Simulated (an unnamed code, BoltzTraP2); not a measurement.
**Carriers in TlZnCl3 (invented, perovskite type)**

How do electrons and holes move in TlZnCl3 (invented, perovskite type)? Find the band edges, their curvature and the transport coefficients against doping.

Main program and level: unnamed code; DFT LDA, scalar-relativistic, plane waves, PAW.

### 1. The starting structure

It takes space group Pm-3m (No. 221, cubic). Conventional cell: a = 5.100 Å, b = 5.100 Å, c = 5.100 Å, α = 90.00°, β = 90.00°, γ = 90.00°. Nearest to Tl lie 12 Cl at 3.61 Å. Zn has 6 Cl at 2.55 Å nearest. Nearest to Cl lie 2 Zn at 2.55 Å. Farther neighbours and most contacts between anions are not listed.

### 2. A first look on a coarse mesh

A cheap first run: it tells metal from semiconductor and sets the mesh and the occupations of what follows.

Contents of input.yaml:

```yaml
crystal:
  lattice:
    - [5.1, 0.0, 0.0]
    - [0.0, 5.1, 0.0]
    - [0.0, 0.0, 5.1]
  atoms:
    - { symbol: Tl, position: [0.0, 0.0, 0.0] }
    - { symbol: Zn, position: [0.5, 0.5, 0.5] }
    - { symbol: Cl, position: [0.5, 0.5, 0.0] }
    - { symbol: Cl, position: [0.5, 0.0, 0.5] }
    - { symbol: Cl, position: [0.0, 0.5, 0.5] }
kpoints:
  mp_grid: { grid: [4, 4, 4] }
hamiltonian:
  xc: lda
scf:
  occupations: { method: gaussian, width: 0.1 }
output:
  forces: true
  stress: true
  eigenvalues: true
```

Launch:

```console
$ dft run input.yaml --threads 4 --pin off --max-ram 9216MiB --backend cpu --events-out ev --progress --plain --runs-dir out
```

Numbers of over 12 decimals in the logs are rounded to 6 here.

Output:

```text
Engine: dft, x86_64-unknown-linux-gnu
Pseudopotentials: kind: paw
Pseudopotential: Tl, paw, valence charge 13, recommended cutoff 420 eV (normal), Tl.paw
Pseudopotential: Zn, paw, valence charge 12, recommended cutoff 420 eV (normal), Zn.paw
Pseudopotential: Cl, paw, valence charge 7, recommended cutoff 420 eV (normal), Cl.paw
Functional definition: SPW92
  exchange = slater_x
  correlation = pw_c
Crystal: 5 atoms, lattice volume = 132.651 Å³
Basis set: ecut = 420 eV, 2553 PW (Γ)
Bands: 28, of which v1, the nominal top of the filled ones, is band 23 counted from 1 (22 counted from 0)
Symmetry: 48 space group operations
Space group: Pm-3m (ITA 221), of the structure as read, at distance tolerance 5.1e-5 Å
k-points: 10 of 64
Non-local potential: Tl, projectors of the file, l = 0: 2, l = 1: 2, l = 2: 2, l = 3: 1
Non-local potential: Zn, projectors of the file, l = 0: 2, l = 1: 2, l = 2: 3, l = 3: 1
Non-local potential: Cl, projectors of the file, l = 0: 2, l = 1: 2, l = 2: 2
PAW form: soft (Blöchl's): semilocal exchange-correlation on the pseudo side does not see the compensation charge
PAW frozen core: Tl, regenerated for the run's functional, and the local potential with it (the file was generated under x = pbe(κ = 0.804, μ = 0.219515), c = pbe(β = 0.066725))
PAW frozen core: Zn, regenerated for the run's functional, and the local potential with it (the file was generated under x = pbe(κ = 0.804, μ = 0.219515), c = pbe(β = 0.066725))
PAW frozen core: Cl, regenerated for the run's functional, and the local potential with it (the file was generated under x = pbe(κ = 0.804, μ = 0.219515), c = pbe(β = 0.066725))
PAW one-centre angular grid: Tl, 590 points (default); XC on 64 Gauss nodes
PAW one-centre angular grid: Zn, 590 points (default); XC on 64 Gauss nodes
PAW one-centre angular grid: Cl, 110 points (default); XC on 64 Gauss nodes
Initial density: superposition of atomic densities (neutral atoms: chi_scale 0, normalization atom), corrected by the library's trained network
Initial wavefunctions: pseudopotential atomic-orbital guess
Functional: x = slater, c = lda
SCF iter   1: F=—  HF=-17529.470812 eV  |F-HF|=—  |Δ(HF+E_count)|=         —  Δρ=7.08e-3  dr2=8.01e-2  ethr=1.77e-3  ⟨swp⟩=7.4  Hψ=1262  notcnv=0
preconditioner: auto → Resta (q_TF=auto, 2.287 Å⁻¹)  ε∞=5.0  [insulator: Δε(μ)=0.780 eV  Ē_g=10.897 eV  σ=0.100 eV  W_gap=1.00  n_scr=26 (ndim 8)  ℏωp=21.9 eV  f_vac=0.022  D(μ)=0.00/eV (n_scr^D=0)  ε∞_Penn≈5.0]
SCF iter   2: F=—  HF=-17529.447661 eV  |F-HF|=—  |Δ(HF+E_count)|=   2.32e-2  Δρ=3.20e-3  dr2=1.51e-2  ethr=1.74e-4  ⟨swp⟩=2.0  Hψ=548  notcnv=0
SCF iter   3: F=—  HF=-17529.443549 eV  |F-HF|=—  |Δ(HF+E_count)|=   4.11e-3  Δρ=1.21e-3  dr2=1.37e-3  ethr=3.27e-5  ⟨swp⟩=2.6  Hψ=506  notcnv=0
SCF iter   4: F=—  HF=-17529.443196 eV  |F-HF|=—  |Δ(HF+E_count)|=   3.53e-4  Δρ=4.98e-4  dr2=3.00e-4  ethr=2.98e-6  ⟨swp⟩=2.0  Hψ=380  notcnv=0
SCF iter   5: F=—  HF=-17529.443064 eV  |F-HF|=—  |Δ(HF+E_count)|=   1.32e-4  Δρ=1.21e-4  dr2=3.72e-5  ethr=6.53e-7  ⟨swp⟩=2.1  Hψ=381  notcnv=0
SCF iter   6: F=—  HF=-17529.443070 eV  |F-HF|=—  |Δ(HF+E_count)|=   5.72e-6  Δρ=2.15e-5  dr2=1.51e-6  ethr=8.08e-8  ⟨swp⟩=2.5  Hψ=497  notcnv=0
SCF iter   7: F=-17529.443069 eV  HF=-17529.443069 eV  |F-HF|=1.58e-9  |Δ(HF+E_count)|=   3.09e-7  Δρ=4.87e-6  dr2=3.32e-8  ethr=2.17e-10  ⟨swp⟩=7.3  Hψ=1479  notcnv=0
SCF 1 converged in 7 iterations: F = -17529.443069 eV  dr2 = 3.32e-8
  greatest PAW one-centre occupation: 0.988 electrons in one spin orbital (limit 2), on the Zn atom at site 1 (counted from 0), in its partial waves of l = 2
SCF converged after 7 iterations
Free energy (F): -17529.443069 eV
Harris-Foulkes:  -17529.443069 eV  (|F-HF|=1.58e-9)
Internal energy: -17529.443069 eV  (E = F + TS)
E sigma→0 (E₀):  -17529.443069 eV
Fermi energy:    3.042960 eV
--- Per-component energies (eV) ---
  E_band       = -134.590657
  E_kinetic    = 938.580110
  E_local      = -3859.195594  (includes V_loc(G=0)·N_el)
  E_nonlocal   = 1034.393878
  E_hartree    = 1489.254838
  E_xc         = -676.587469
  E_vxc        = -553.656814  (∫ρ·V_xc dr)
  E_paw        = -13503.084359  (= ΣΔE_a)
  E_vpaw       = -673.225421  (= ΣTr[D̂ρ^β])
  E_aug_tail   = -0.000043  (compensation charges beyond the density's cutoff)
  E_ewald      = -2954.791485
  E_core_change = 1.987056  (= ΣΔE_core)
  E_smearing   = -0.000000  (= −TS)
  E_closure    = 0.000000  (closes the sum)
  Σ components = -17529.443069   (vs F -17529.443069, Δ=0.00e0)
--- Forces (eV/Å), atoms counted from 1 ---
  atom   1  Tl     0.00000000     0.00000000     0.00000000
  atom   2  Zn     0.00000000    -0.00000000     0.00000000
  atom   3  Cl    -0.00000000    -0.00000000     0.00000000
  atom   4  Cl     0.00000000    -0.00000000     0.00000000
  atom   5  Cl     0.00000000     0.00000000     0.00000000
  max |Σ_I F_I| component: 2.73e-29 eV/Å
--- Stress (GPa, compression-positive) ---
       -6.521347       0.000000       0.000000
       -0.000000      -6.521347       0.000000
        0.000000       0.000000      -6.521347
  P = ⅓ Tr σ = -6.5213 GPa (-65.213 kbar)
--- Band table (eV; the first three rows and the last of 10) ---
  k-point 0: bands = [... 19 lower, 1.8852, 1.9713, 1.9713, 1.9713, 3.4949, 8.9324, 8.9324, 8.9324, ... 1 higher]
  k-point 1: bands = [... 19 lower, 1.8124, 1.8919, 1.9809, 1.9809, 4.7878, 7.4683, 8.4752, 8.4752, ... 1 higher]
  k-point 2: bands = [... 19 lower, 1.7428, 2.0269, 2.0269, 2.2455, 6.2011, 6.5266, 8.1419, 8.1419, ... 1 higher]
  k-point 9: bands = [... 19 lower, 2.3174, 2.5619, 2.5619, 2.5619, 8.6212, 8.6212, 8.6212, 8.6383, ... 1 higher]
```

Elapsed: 0.42 s, on 4 threads of AMD EPYC 9R45, shared host; peak memory 0.47 GiB.

Reading the cycles: dr2 is the Hartree energy of the density residual (eV), the measure of convergence; HF is the Harris–Foulkes estimate of the energy, which meets the free energy F at convergence.

A gap read on the k-mesh alone can miss the band edges.

This step gave:

```
free energy                         : -17529.4431 eV
pressure                            : -6.521 GPa
energy per atom                     : -3505.8886 eV
volume per atom                     : 26.53 Å³
VBM k                               : 0, -0.5, -0.5
CBM k                               : 0, 0, 0
gap on the ground-state mesh        : 0.9274 eV
direct gap on the ground-state mesh : 1.524 eV
```

The cell starts stretched (-6.5 GPa), and the mesh shows a gap of 0.93 eV.

### 3. Relaxing the structure

Gaps and masses hang on the geometry, which is therefore relaxed at this level first.

input.yaml, the sections that differ from step 2:

```yaml
kpoints:
  mp_grid: { grid: [6, 6, 6] }
scf:
  occupations: { method: gaussian, width: 0.02 }
output:
  forces: true
  stress: true
  eigenvalues: true
  write_density: true
  write_potential: true
  elf: true
  volumetric_format: npy
relax:
  adjacent_minimum: "off"
  f_tol: 0.005
  max_steps: 80
  cell: { stress_tol: 0.05 }
# crystal, hamiltonian: as in step 2
```

Output:

```text
[...]
Crystal: 5 atoms, lattice volume = 132.651 Å³
Basis set: ecut = 420 eV, 2553 PW (Γ)
Bands: 28, of which v1, the nominal top of the filled ones, is band 23 counted from 1 (22 counted from 0)
Symmetry: 48 space group operations
[...]
k-points: 20 of 216
[...]
SCF iter   1: F=—  HF=-17529.472147 eV  |F-HF|=—  |Δ(HF+E_count)|=         —  Δρ=7.09e-3  dr2=8.03e-2  ethr=1.77e-3  ⟨swp⟩=8.1  Hψ=2670  notcnv=0
[...]
SCF iter   7: F=-17529.444067 eV  HF=-17529.444067 eV  |F-HF|=3.31e-10  |Δ(HF+E_count)|=   4.01e-7  Δρ=4.68e-6  dr2=3.24e-8  ethr=2.17e-10  ⟨swp⟩=10.9  Hψ=4316  notcnv=0
SCF 1 converged in 7 iterations: F = -17529.444067 eV  dr2 = 3.24e-8
[...]
relax step   1: F+E_penalty+E_count = -17529.44406687 eV  Δ(F+E_penalty+E_count) = +0.000e0 eV  max|allowed force component| = 6.225e-29 eV/Å  Δτ_max = 0.0000 Å  P = -6.520 GPa  Ω = 132.651 Å³  (7 SCF iters, dr2 threshold 1.00e-7 eV, accepted)
Crystal: 5 atoms, lattice volume = 115.726 Å³
Basis set: ecut = 420 eV, 2301 PW (Γ)
[...]
iter 1 solved again at ethr=1.24e-4 eV; its pass at ethr=3.10e-3 eV (dr2=5.69e-2 eV) is discarded
[...]
SCF iter   7: F=-17529.969390 eV  HF=-17529.969390 eV  |F-HF|=3.08e-8  |Δ(HF+E_count)|=   3.63e-7  Δρ=6.08e-6  dr2=4.33e-8  ethr=1.09e-9  ⟨swp⟩=11.4  Hψ=4157  notcnv=0
SCF 2 converged in 7 iterations: F = -17529.969390 eV  dr2 = 4.33e-8
relax step   2: F+E_penalty+E_count = -17529.96939014 eV  Δ(F+E_penalty+E_count) = -5.253e-1 eV  max|allowed force component| = 2.620e-30 eV/Å  Δτ_max = 0.0000 Å  P = -2.810 GPa  Ω = 115.726 Å³  energy of the carried Pulay correction = +2.031e-3 eV  (7 SCF iters, dr2 threshold 5.00e-7 eV, accepted)
Crystal: 5 atoms, lattice volume = 105.557 Å³
Basis set: ecut = 420 eV, 2103 PW (Γ)
[...]
SCF iter   6: F=-17530.018009 eV  HF=-17530.018009 eV  |F-HF|=6.93e-9  |Δ(HF+E_count)|=   4.66e-7  Δρ=2.15e-5  dr2=3.34e-7  ethr=1.09e-9  ⟨swp⟩=9.7  Hψ=4466  notcnv=0
SCF 3 converged in 6 iterations: F = -17530.018009 eV  dr2 = 3.34e-7
relax step   3: F+E_penalty+E_count = -17530.01800938 eV  Δ(F+E_penalty+E_count) = -4.862e-2 eV  max|allowed force component| = 9.000e-30 eV/Å  Δτ_max = 0.0000 Å  P = +1.724 GPa  Ω = 105.557 Å³  energy of the carried Pulay correction = +3.391e-3 eV  (6 SCF iters, dr2 threshold 5.00e-7 eV, accepted)
[...]
relax step   4: F+E_penalty+E_count = -17530.03429956 eV  Δ(F+E_penalty+E_count) = -1.629e-2 eV  max|allowed force component| = 2.038e-30 eV/Å  Δτ_max = 0.0000 Å  P = -0.188 GPa  Ω = 109.206 Å³  energy of the carried Pulay correction = +2.890e-3 eV  (6 SCF iters, dr2 threshold 5.00e-7 eV, accepted)
[...]
relax step   5: F+E_penalty+E_count = -17530.03458152 eV  Δ(F+E_penalty+E_count) = -2.820e-4 eV  max|allowed force component| = 9.361e-30 eV/Å  Δτ_max = 0.0000 Å  P = -0.004 GPa  Ω = 108.823 Å³  energy of the carried Pulay correction = +2.942e-3 eV  (5 SCF iters, dr2 threshold 8.84e-8 eV, accepted)
[...]
SCF iter   7: F=-17530.032169 eV  HF=-17530.032169 eV  |F-HF|=3.64e-12  |Δ(HF+E_count)|=  3.64e-12  Δρ=4.24e-8  dr2=4.59e-12  ethr=1.00e-12  ⟨swp⟩=5.0  Hψ=2414  notcnv=0
SCF 6 converged in 7 iterations: F = -17530.032169 eV  dr2 = 4.59e-12
relax step   6: F+E_penalty+E_count = -17530.03216947 eV  Δ(F+E_penalty+E_count) = +2.412e-3 eV  max|allowed force component| = 7.087e-30 eV/Å  Δτ_max = 0.0000 Å  P = -0.012 GPa  Ω = 108.823 Å³  stress off target by 1.21e-2 GPa  SCF on the basis re-selected at this cell (its energy is not comparable with the rows above)  (7 SCF iters)
basis re-selected at this cell: Δ(F+E_penalty+E_count) = +2.412e-3 eV, ΔP = -0.008 GPa vs the last step (what re-selecting the basis moved, of the pressure what is left beyond the Pulay correction that the steps carried, after the strain that the cell walked since its last selection, with what the two solves' SCF thresholds leave and, on support functions, any second-order correction that the steps lacked; it is no measure of the basis error at this ecutwfc). The dense FFT grid was sized anew with the basis: this SCF ran on 32×32×32 points, the steps before it on 36×36×36, so part of this shift can come from that change (see relax.cell in the input reference). [rest of the remark cut]
SCF converged after 7 iterations
Free energy (F): -17530.032169 eV
[...]
Internal energy: -17530.032169 eV  (E = F + TS)
E sigma→0 (E₀):  -17530.032169 eV
Fermi energy:    5.591227 eV
[...]
--- Stress (GPa, compression-positive) ---
       -0.012115      -0.000000      -0.000000
       -0.000000      -0.012115       0.000000
       -0.000000       0.000000      -0.012115
  P = ⅓ Tr σ = -0.0121 GPa (-0.121 kbar)
--- Band table (eV; the first three rows and the last of 20) ---
  k-point 0: bands = [... 19 lower, 3.7647, 3.9509, 3.9509, 3.9509, 6.3810, 11.9667, 11.9667, 11.9667, ... 1 higher]
  k-point 1: bands = [... 19 lower, 3.7140, 3.8942, 3.9300, 3.9300, 7.1058, 10.7499, 11.5179, 11.5179, ... 1 higher]
  k-point 2: bands = [... 19 lower, 3.6174, 3.9862, 3.9862, 4.3228, 8.5458, 9.3858, 10.9603, 10.9603, ... 1 higher]
  k-point 19: bands = [... 19 lower, 4.7217, 4.7217, 4.8013, 4.8013, 11.1606, 11.1606, 11.1606, 11.6762, ... 1 higher]
--- Relaxed structure (5 steps of the walk, 5 accepted, 1 SCFs on fresh bases) ---
  F+E_penalty+E_count = -17530.03216947 eV   max|allowed force component| = 7.087e-30 eV/Å   (the final SCF, on the basis selected at the relaxed cell)
  cell:  # Å, volume = 108.8229 Å³
    - [4.774267, 0, 0]
    - [0, 4.774267, 0.0]
    - [0, 0.0, 4.774267]
  atoms:
    - { symbol: Tl, position: [0, 0, 0] }
    - { symbol: Zn, position: [0.5, 0.5, 0.5] }
    - { symbol: Cl, position: [0.5, 0.5, 0] }
    - { symbol: Cl, position: [0.5, 0, 0.5] }
    - { symbol: Cl, position: [0, 0.5, 0.5] }
```

The job ended after 3.1 s (4 threads; peak memory 0.55 GiB; 11 s of CPU time).

Step by step:

```
step  energy less that of the first step (eV)  largest force component (eV/Å)  pressure (GPa)  volume (Å³)
   1                                   0.0000                          0.0000           -6.52       132.65
   2                                  -0.5253                          0.0000           -2.81       115.73
   3                                  -0.5739                          0.0000            1.72       105.56
   4                                  -0.5902                          0.0000           -0.19       109.21
   5                                  -0.5905                          0.0000            0.00       108.82
  6*                                  -0.5881                          0.0000           -0.01       108.82
```

Relaxation steps marked * repeat the geometry before them on a plane-wave basis chosen anew for their cell, so energy and pressure can jump there.

Forces are held to the 48 operations that the run works with; a distortion that breaks them can't arise in this run.

```
conventional cell, symmetrised  before  after   change
                         a (Å)   5.100  4.774   -6.4 %
                         b (Å)   5.100  4.774   -6.4 %
                         c (Å)   5.100  4.774   -6.4 %
              volume (Å³/atom)   26.53  21.76  -18.0 %
```

Numbers from this step:

```yaml
free_energy: -17530.0322 eV
pressure: -0.01211 GPa
energy_per_atom: -3506.0064 eV
volume_per_atom: 21.76 Å³
vbm_k: -0.5, -0.5, -0.5
gap_on_the_ground_state_mesh: 1.580 eV
direct_gap_on_the_ground_state_mesh: 2.430 eV
```

Valence density in the ac plane at fractional y = 0.500, with atoms of Zn and Cl within 0.2 Å of it. It is the smooth field of the valence electrons, not physical close to the nuclei.

Values in e/Å³, 14 rows by 14 columns, each cell a mean:
```
 0  0  0  0  1  1  1  1  2  1  0  0  0  0
 0  0  0  0  0  1  1  2  1  1  0  0  0  0
 0  0  0  0  0  0  1  1  1  0  0  0  0  0
 0  0  0  0  0  0  0  0  0  0  0  0  0  0
 1  1  0  0  0  0  1  1  1  0  0  0  1  1
 2  2  1  0  0  1  5  9  3  1  0  1  1  2
 0  1  1  1  0  3 18 34  9  1  0  1  2  1
 1  2  1  0  0  2 10 18  5  1  0  1  1  1
 2  1  1  0  0  1  2  3  1  0  0  0  1  1
 1  1  0  0  0  0  0  0  0  0  0  0  0  1
 0  0  0  0  0  0  0  1  0  0  0  0  0  0
 0  0  0  0  0  1  1  1  1  0  0  0  0  0
 0  0  0  0  1  1  2  1  2  1  0  0  0  0
 0  0  0  0  1  2  1  0  2  1  0  0  0  0
```
Columns run along a (4.8 Å), rows up along c (4.8 Å). Atoms in or near the plane, at fractional coordinates: Zn at (0.50, 0.50), Cl at (0.50, 0.00), Cl at (0.00, 0.50).

Electrostatic potential energy in the ac plane at fractional y = 0.500, with atoms of Zn and Cl within 0.2 Å of it. With pseudopotentials it is smooth inside the atoms' cores, unlike the true potential.

Ten even steps from '0' (-48 eV) to '9' (11 eV), each cell a mean:
```
99998400169999
99999743589999
99999987899999
99999988899999
57899755689986
13688532368851
01587411258730
01687421358840
35898644579974
88999877899998
99999988899999
99999865689999
99998511379999
99998300159999
```
Columns run along a (4.8 Å; values clipped at the 3rd and 97th percentile), rows up along c (4.8 Å). Atoms in or near the plane, at fractional coordinates: Zn at (0.50, 0.50), Cl at (0.50, 0.00), Cl at (0.00, 0.50).

ELF in the ac plane at fractional y = 0.500, with atoms of Zn and Cl within 0.2 Å of it. It is the smooth field of the valence electrons, not physical close to the nuclei.

Ten even steps from '0' (0.00) to '9' (0.87), each cell a mean:
```
00169975898300
00037999996100
43114688762013
97411223211268
99831111111699
89951100012798
37962000013895
68961100012897
99841110112699
99621112111479
75202466531136
11026899984101
00159987997300
00179963899400
```
Columns run along a (4.8 Å), rows up along c (4.8 Å). Atoms in or near the plane, at fractional coordinates: Zn at (0.50, 0.50), Cl at (0.50, 0.00), Cl at (0.00, 0.50).

### 4. Relaxing the structure

This relaxation starts from the cell in which the run before ended, with a plane-wave basis chosen for that cell.

input.yaml, the sections that differ from step 3:

```yaml
crystal:
  lattice:
    - [4.7742674888, 0.0, 0.0]
    - [0.0, 4.7742674888, 0.0]
    - [0.0, 0.0, 4.7742674888]
  atoms:
    - { symbol: Tl, position: [0.0, 0.0, 0.0] }
    - { symbol: Zn, position: [0.5, 0.5, 0.5] }
    - { symbol: Cl, position: [0.5, 0.5, 0.0] }
    - { symbol: Cl, position: [0.5, 0.0, 0.5] }
    - { symbol: Cl, position: [0.0, 0.5, 0.5] }
output:
  forces: true
  stress: true
  eigenvalues: true
# kpoints, hamiltonian, scf, relax: as in step 3
```

Output:

```text
[...]
Crystal: 5 atoms, lattice volume = 108.823 Å³
Basis set: ecut = 420 eV, 2103 PW (Γ)
Bands: 28, of which v1, the nominal top of the filled ones, is band 23 counted from 1 (22 counted from 0)
Symmetry: 48 space group operations
[...]
k-points: 20 of 216
[...]
--- Relaxed structure (1 steps of the walk, 1 accepted, 1 SCFs on fresh bases) ---
[...]
cell:  # Å, volume = 108.8229 Å³
    - [4.7742674888, 0.0, 0.0]
    - [0.0, 4.7742674888, 0.0]
    - [0.0, 0.0, 4.7742674888]
  atoms:
    - { symbol: Tl, position: [0.0, 0.0, 0.0] }
    - { symbol: Zn, position: [0.5, 0.5, 0.5] }
    - { symbol: Cl, position: [0.5, 0.5, 0.0] }
    - { symbol: Cl, position: [0.5, 0.0, 0.5] }
    - { symbol: Cl, position: [0.0, 0.5, 0.5] }
[key lines of the parts left out:]
SCF converged after 5 iterations
Free energy (F): -17530.032169 eV
Fermi energy:    5.591229 eV
P = ⅓ Tr σ = -0.0121 GPa (-0.121 kbar)
```

It took 0.91 s on 4 threads; peak memory 0.49 GiB; 3 s of CPU time.

Little changed from the start: no atom moved by 0.005 Å and no cell edge by 0.1 %.

### 5. Tight relaxation

The runs that follow take small differences, which need a base closer to rest than an ordinary relaxation gives.

input.yaml: that of step 4 with these lines changed.

```diff
@@ -16,3 +16,3 @@
 scf:
-  occupations: { method: gaussian, width: 0.02 }
+  occupations: { method: fixed }
 output:
@@ -23,4 +23,4 @@
   adjacent_minimum: "off"
-  f_tol: 0.005
-  max_steps: 80
-  cell: { stress_tol: 0.05 }
+  f_tol: 0.001
+  max_steps: 60
+  cell: { stress_tol: 0.01 }
```

Output:

```text
[...]
Crystal: 5 atoms, lattice volume = 108.823 Å³
Basis set: ecut = 420 eV, 2103 PW (Γ)
Bands: 28, of which v1, the nominal top of the filled ones, is band 23 counted from 1 (22 counted from 0)
Symmetry: 48 space group operations
[...]
k-points: 20 of 216
[...]
--- Relaxed structure (2 steps of the walk, 2 accepted, 1 SCFs on fresh bases) ---
[...]
cell:  # Å, volume = 108.8065 Å³
    - [4.774028, 0, 0]
    - [0, 4.774028, 0.0]
    - [0, 0.0, 4.774028]
  atoms:
    - { symbol: Tl, position: [0, 0, 0] }
    - { symbol: Zn, position: [0.500000, 0.500000, 0.500000] }
    - { symbol: Cl, position: [0.500000, 0.500000, 0] }
    - { symbol: Cl, position: [0.500000, 0, 0.500000] }
    - { symbol: Cl, position: [0, 0.500000, 0.500000] }
[key lines of the parts left out:]
SCF converged after 5 iterations
Free energy (F): -17530.032173 eV
Fermi energy:    4.803394 eV
P = ⅓ Tr σ = -0.0042 GPa (-0.042 kbar)
```

It took 1.1 s on 4 threads; peak memory 0.5 GiB; 3.5 s of CPU time.

Little changed from the start: no atom moved by 0.005 Å and no cell edge by 0.1 %.

Numbers from this step:

| Item | Value |
| --- | --- |
| pressure | -0.004183 GPa |
| direct gap on the ground-state mesh | 2.431 eV |

(Continued in part 2 of 4.)

[Launcher and loader lines and one remark on files are left out of these logs.]

[Logs are printed without paths, hosts, clocks, repeated set-up lines and the standing remarks that a program may print on its own settings, such as how far it seeks lower states.]

[Hosts, paths, dates, database ids (printed as entryN), source tags and the programs' standing remarks are cut or masked in the printed files.]
